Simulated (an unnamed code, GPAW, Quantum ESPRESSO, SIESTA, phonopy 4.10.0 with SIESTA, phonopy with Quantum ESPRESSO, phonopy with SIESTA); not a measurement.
# BaSc3 (Fm-3m): zone-centre modes from displaced atoms, part 2 of 2

Is this structure of BaSc3 (Fm-3m) stable at the zone centre, and do the programs agree?

Quantum ESPRESSO 7.5; DFT PBE, plane waves, GBRV ultrasoft pseudopotentials (first level; the others are named where they enter).

So far. Step 5 (Force constants by phonopy, Quantum ESPRESSO PBE (own …): The lowest optical mode at Γ lies at 103 cm⁻¹. Step 7 (Forces on displaced atoms, SIESTA PBE DZP): The largest force components lie between 0.040 and 0.080 eV/Å.

The structure was built from a prototype and need not be the compound's stable phase.

## (8) From forces to phonons, SIESTA PBE DZP

Level of this step: DFT PBE, numerical atomic orbitals (DZP), PseudoDojo norm-conserving pseudopotentials converted to PSML (phonopy 4.10.0 with SIESTA).

The input, phonons.py:

```python
import numpy as np
import phonopy

ph = phonopy.load('phonopy_disp.yaml', produce_fc=False, is_nac=False)
f = np.load('forces.npy')
ph.forces = f - f.mean(axis=1, keepdims=True)
ph.produce_force_constants()
ph.symmetrize_force_constants()
ph.run_qpoints([[0, 0, 0]])
print('THz', np.round(ph.qpoints.frequencies[0], 3))
ph.set_irreps([0, 0, 0], degeneracy_tolerance=0.05)
ph.show_irreps()
```

The run is started by

```
python phonons.py
```

Output:

```text
THz [-0.    -0.    -0.     3.785  3.785  3.785  3.927  3.927  3.927  5.44
  5.44   5.44 ]

-------------------------------
  Irreducible representations
-------------------------------
q-point: [0. 0. 0.]
Point group: m-3m
Point group at q-point: m-3m

Original rotation matrices:

     1         2         3         4         5         6
 --------  --------  --------  --------  --------  --------
  1  0  0  -1  0  0   1  1  1  -1 -1 -1   0  1  0   0 -1  0
  0  1  0   0 -1  0   0  0 -1   0  0  1   1  0  0  -1  0  0
  0  0  1   0  0 -1  -1  0  0   1  0  0  -1 -1 -1   1  1  1

     7         8         9        10        11        12
 --------  --------  --------  --------  --------  --------
  0  0 -1   0  0  1   0  0  1   0  0 -1  -1  0  0   1  0  0
  1  1  1  -1 -1 -1  -1 -1 -1   1  1  1   0 -1  0   0  1  0
  0 -1  0   0  1  0   1  0  0  -1  0  0   1  1  1  -1 -1 -1

    13        14        15        16        17        18
 --------  --------  --------  --------  --------  --------
 -1 -1 -1   1  1  1   0 -1  0   0  1  0   0  0  1   0  0 -1
  0  0  1   0  0 -1  -1  0  0   1  0  0   0  1  0   0 -1  0
  0  1  0   0 -1  0   0  0 -1   0  0  1  -1 -1 -1   1  1  1

    19        20        21        22        23        24
 --------  --------  --------  --------  --------  --------
 -1  0  0   1  0  0  -1 -1 -1   1  1  1   0 -1  0   0  1  0
  0  0 -1   0  0  1   1  0  0  -1  0  0   1  1  1  -1 -1 -1
  0 -1  0   0  1  0   0  0  1   0  0 -1  -1  0  0   1  0  0

    25        26        27        28        29        30
 --------  --------  --------  --------  --------  --------
  1  0  0  -1  0  0   1  1  1  -1 -1 -1   0  1  0   0 -1  0
 -1 -1 -1   1  1  1   0 -1  0   0  1  0   0  0  1   0  0 -1
  0  1  0   0 -1  0   0  0 -1   0  0  1   1  0  0  -1  0  0

    31        32        33        34        35        36
 --------  --------  --------  --------  --------  --------
  0  0 -1   0  0  1  -1 -1 -1   1  1  1   0 -1  0   0  1  0
[...]
37        38        39        40        41        42
 --------  --------  --------  --------  --------  --------
[...]
43        44        45        46        47        48
 --------  --------  --------  --------  --------  --------
[...]
Transformation matrix:

-0.500  0.000 -0.500
 0.000  0.500  0.500
 0.500  0.500  0.000

Rotation matrices after transformation matrix:

     E         i        C4        S4       C4^2       sgh
 --------  --------  --------  --------  --------  --------
[...]
C4        S4       C4^2       sgh       C2        sgd
 --------  --------  --------  --------  --------  --------
[...]
C4^2       sgh       C2        sgd       C3        S6
 --------  --------  --------  --------  --------  --------
[...]
C2        sgd       C3        S6        C4        S4
 --------  --------  --------  --------  --------  --------
[...]
C3        S6        C2        sgd       C3        S6
 --------  --------  --------  --------  --------  --------
[...]
C4        S4        C3        S6        C4        S4
 --------  --------  --------  --------  --------  --------
[...]
0  1  0   0 -1  0   0  0  1   0  0 -1   0  0  1   0  0 -1
  1  0  0  -1  0  0   1  0  0  -1  0  0   0 -1  0   0  1  0

    C3        S6        C2        sgd       C3        S6
 --------  --------  --------  --------  --------  --------
  0 -1  0   0  1  0  -1  0  0   1  0  0   0 -1  0   0  1  0
  0  0  1   0  0 -1   0  0  1   0  0 -1   0  0 -1   0  0  1
 -1  0  0   1  0  0   0  1  0   0 -1  0   1  0  0  -1  0  0

    C2        sgd       C3        S6        C4        S4
 --------  --------  --------  --------  --------  --------
 -1  0  0   1  0  0   0  1  0   0 -1  0   1  0  0  -1  0  0
  0  0 -1   0  0  1   0  0 -1   0  0  1   0  0 -1   0  0  1
  0 -1  0   0  1  0  -1  0  0   1  0  0   0  1  0   0 -1  0

Character table:

  1 (  -0.000): T1u
    ( 3,   0.0) ( 3, 180.0) ( 1,   0.0) ( 1, 180.0) ( 1, 180.0) ( 1,   0.0)
    ( 1,   0.0) ( 1, 180.0) ( 1, 180.0) ( 1,   0.0) ( 1, 180.0) ( 1,   0.0)
    ( 1, 180.0) ( 1,   0.0) ( 1, 180.0) ( 1,   0.0) ( 0,   0.0) ( 0,   0.0)
    ( 1, 180.0) ( 1,   0.0) ( 0,   0.0) ( 0,   0.0) ( 1,   0.0) ( 1, 180.0)
    ( 0,   0.0) ( 0,   0.0) ( 1, 180.0) ( 1,   0.0) ( 0,   0.0) ( 0,   0.0)
    ( 1,   0.0) ( 1, 180.0) ( 0,   0.0) ( 0,   0.0) ( 1,   0.0) ( 1, 180.0)
    ( 0,   0.0) ( 0,   0.0) ( 1, 180.0) ( 1,   0.0) ( 0,   0.0) ( 0,   0.0)
    ( 1, 180.0) ( 1,   0.0) ( 0,   0.0) ( 0,   0.0) ( 1,   0.0) ( 1, 180.0)

  4 (   3.785): T2g
    ( 3,   0.0) ( 3,   0.0) ( 1, 180.0) ( 1, 180.0) ( 1, 180.0) ( 1, 180.0)
    ( 1, 180.0) ( 1, 180.0) ( 1, 180.0) ( 1, 180.0) ( 1,   0.0) ( 1,   0.0)
    ( 1, 180.0) ( 1, 180.0) ( 1,   0.0) ( 1,   0.0) ( 0,   0.0) ( 0,   0.0)
    ( 1,   0.0) ( 1,   0.0) ( 0,   0.0) ( 0,   0.0) ( 1, 180.0) ( 1, 180.0)
    ( 0,   0.0) ( 0,   0.0) ( 1,   0.0) ( 1,   0.0) ( 0,   0.0) ( 0,   0.0)
    ( 1, 180.0) ( 1, 180.0) ( 0,   0.0) ( 0,   0.0) ( 1, 180.0) ( 1, 180.0)
    ( 0,   0.0) ( 0,   0.0) ( 1,   0.0) ( 1,   0.0) ( 0,   0.0) ( 0,   0.0)
    ( 1,   0.0) ( 1,   0.0) ( 0,   0.0) ( 0,   0.0) ( 1, 180.0) ( 1, 180.0)

  7 (   3.927): T1u
[...]
10 (   5.440): T1u
    ( 3,   0.0) ( 3, 180.0) ( 1,   0.0) ( 1, 180.0) ( 1, 180.0) ( 1,   0.0)
    ( 1,   0.0) ( 1, 180.0) ( 1, 180.0) ( 1,   0.0) ( 1, 180.0) ( 1,   0.0)
    ( 1, 180.0) ( 1,   0.0) ( 1, 180.0) ( 1,   0.0) ( 0,   0.0) ( 0,   0.0)
    ( 1, 180.0) ( 1,   0.0) ( 0,   0.0) ( 0,   0.0) ( 1,   0.0) ( 1, 180.0)
    ( 0,   0.0) ( 0,   0.0) ( 1, 180.0) ( 1,   0.0) ( 0,   0.0) ( 0,   0.0)
    ( 1,   0.0) ( 1, 180.0) ( 0,   0.0) ( 0,   0.0) ( 1,   0.0) ( 1, 180.0)
    ( 0,   0.0) ( 0,   0.0) ( 1, 180.0) ( 1,   0.0) ( 0,   0.0) ( 0,   0.0)
    ( 1, 180.0) ( 1,   0.0) ( 0,   0.0) ( 0,   0.0) ( 1,   0.0) ( 1, 180.0)
```

Worked out from the results:

```yaml
highest_optical_zone_centre_mode_no_lo_to_term: 181.4 cm⁻¹
lowest_optical_zone_centre_mode: 126.3 cm⁻¹
```

No LO-TO term; unit eigenvectors of the mass-weighted matrix. The modes at Γ (shares of kinetic energy by element, %):

```
mode  frequency (cm⁻¹)  symmetry  Ba %  Sc %
   1               0.0       T1u    50    50
   2               0.0       T1u    50    50
   3               0.0       T1u    50    50
   4             126.3       T2g     0   100
   5             126.3       T2g     0   100
   6             126.3       T2g     0   100
   7             131.0       T1u    32    68
   8             131.0       T1u    32    68
   9             131.0       T1u    32    68
  10             181.4       T1u    17    83
  11             181.4       T1u    17    83
  12             181.4       T1u    17    83
```

Displacements in mode 4 (126.3 cm⁻¹), the largest set to 1:
```
Ba1  0.00  0.00  0.00
Sc2  0.00  0.00  0.00
Sc3  1.00 -0.08  0.11
Sc4 -1.00  0.08 -0.11
```

Displacements in mode 11 (181.4 cm⁻¹), the largest set to 1:
```
Ba1 -0.41  0.00  0.00
Sc2 -0.74  0.00  0.00
Sc3  1.00  0.00  0.00
Sc4  1.00  0.00  0.00
```

The highest optical mode goes from 162 cm⁻¹ in the first level to 181 cm⁻¹ in the same cell.

## (9) Side by side: Quantum ESPRESSO PBE GBRV ultrasoft 40 (own cell) and SIESTA PBE DZP

Both runs label their modes, so like is set beside like.

Numbers from this step:

* root-mean-square difference: 21.87 cm⁻¹
* largest difference: 27.72 cm⁻¹

Optical modes, paired by symmetry label. Frequencies side by side, by row:

```csv
q (reciprocal lattice),mode,Quantum ESPRESSO PBE GBRV ultrasoft 40 (own cell) (cm⁻¹),SIESTA PBE DZP (cm⁻¹)
0 0 0,4,103.3,131
0 0 0,5,103.3,131
0 0 0,6,103.3,131
0 0 0,7,109.3,126.3
0 0 0,8,109.3,126.3
0 0 0,9,109.3,126.3
0 0 0,10,162,181.4
0 0 0,11,162,181.4
0 0 0,12,162,181.4
```

The largest difference on the solved modes is 27.7 cm⁻¹, 17 % of the first level's highest frequency, on a mode that goes from 103 to 131 cm⁻¹. With one functional a miss of this size is no scatter between programs: it points to the atomic-orbital basis or the pseudopotentials of the second run.

## (10) The ladder

Results are set side by side.

Optical modes at the zone centre, no LO-TO term. Levels:

| level | volume (Å³/atom) | highest (cm⁻¹) | median (cm⁻¹) | lowest optical (cm⁻¹) | imaginary modes |
| --- | --- | --- | --- | --- | --- |
| Quantum ESPRESSO PBE GBRV ultrasoft 40 (own cell) | 30.24 | 162 | 109.3 | 103.3 | 0 |
| SIESTA PBE DZP | 30.24 | 181.4 | 131 | 126.3 | 0 |

The highest mode spans 162.0 to 181.4 cm⁻¹ over the rows.

## (11) What came out

* space group after relaxation: Fm-3m
* highest and lowest optical mode, Quantum ESPRESSO PBE GBRV ultrasoft 40 (own cell): 162 and 103 cm⁻¹
* highest and lowest optical mode, SIESTA PBE DZP: 181 and 126 cm⁻¹
* highest optical zone-centre mode (no LO-TO term) (first level): 162.0 cm⁻¹

What this shows: With Quantum ESPRESSO PBE the optical modes of BaSc3 at the zone centre run from 103 to 162 cm⁻¹, so it is stable at Γ. In the first level's cell, SIESTA PBE DZP misses Quantum ESPRESSO PBE GBRV ultrasoft 40 by 14 % of its highest frequency (root mean square). No phonons were obtained from GPAW PBE szp(dzp). No row of the table has an imaginary mode at the zone centre; other wavevectors were not solved. These are harmonic frequencies at zero temperature: anharmonic shifts and linewidths and thermal expansion are left out. Spin-orbit coupling is left out, which can matter for the heavy elements here. In a metal the frequencies hang on the k mesh and the smearing, most of all near Kohn anomalies. The runs are without spin polarisation, although the cell has an odd electron count or an open d or f shell, so a magnetic state was not tested. The structure is a hypothetical one, built on a prototype. The electrons are smeared by 0.1 eV in the forces, which acts like an electron temperature; in a metal or semimetal, modes can move by several per cent with it and with the k mesh.

Wall times in the study that this comes from, which may hold more runs than are used here (PBE, BaSc3, 4 atoms), all on 4 threads of Arm Neoverse V2, shared host:

| program | run | k-mesh | cutoff | basis | supercell | wall time |
| --- | --- | --- | --- | --- | --- | --- |
| unnamed code | SCF | 4×4×4 | 420 eV | – | – | 1.1 s |

[Host names and launcher messages were left out of these logs when they were recorded.]

[Logs are printed without paths, hosts, clocks, repeated set-up lines and the standing remarks that a program may print on its own settings, such as how far it seeks lower states.]

[Hosts, paths, dates, database ids (printed as entryN), source tags and the programs' standing remarks are cut or masked in the printed files.]
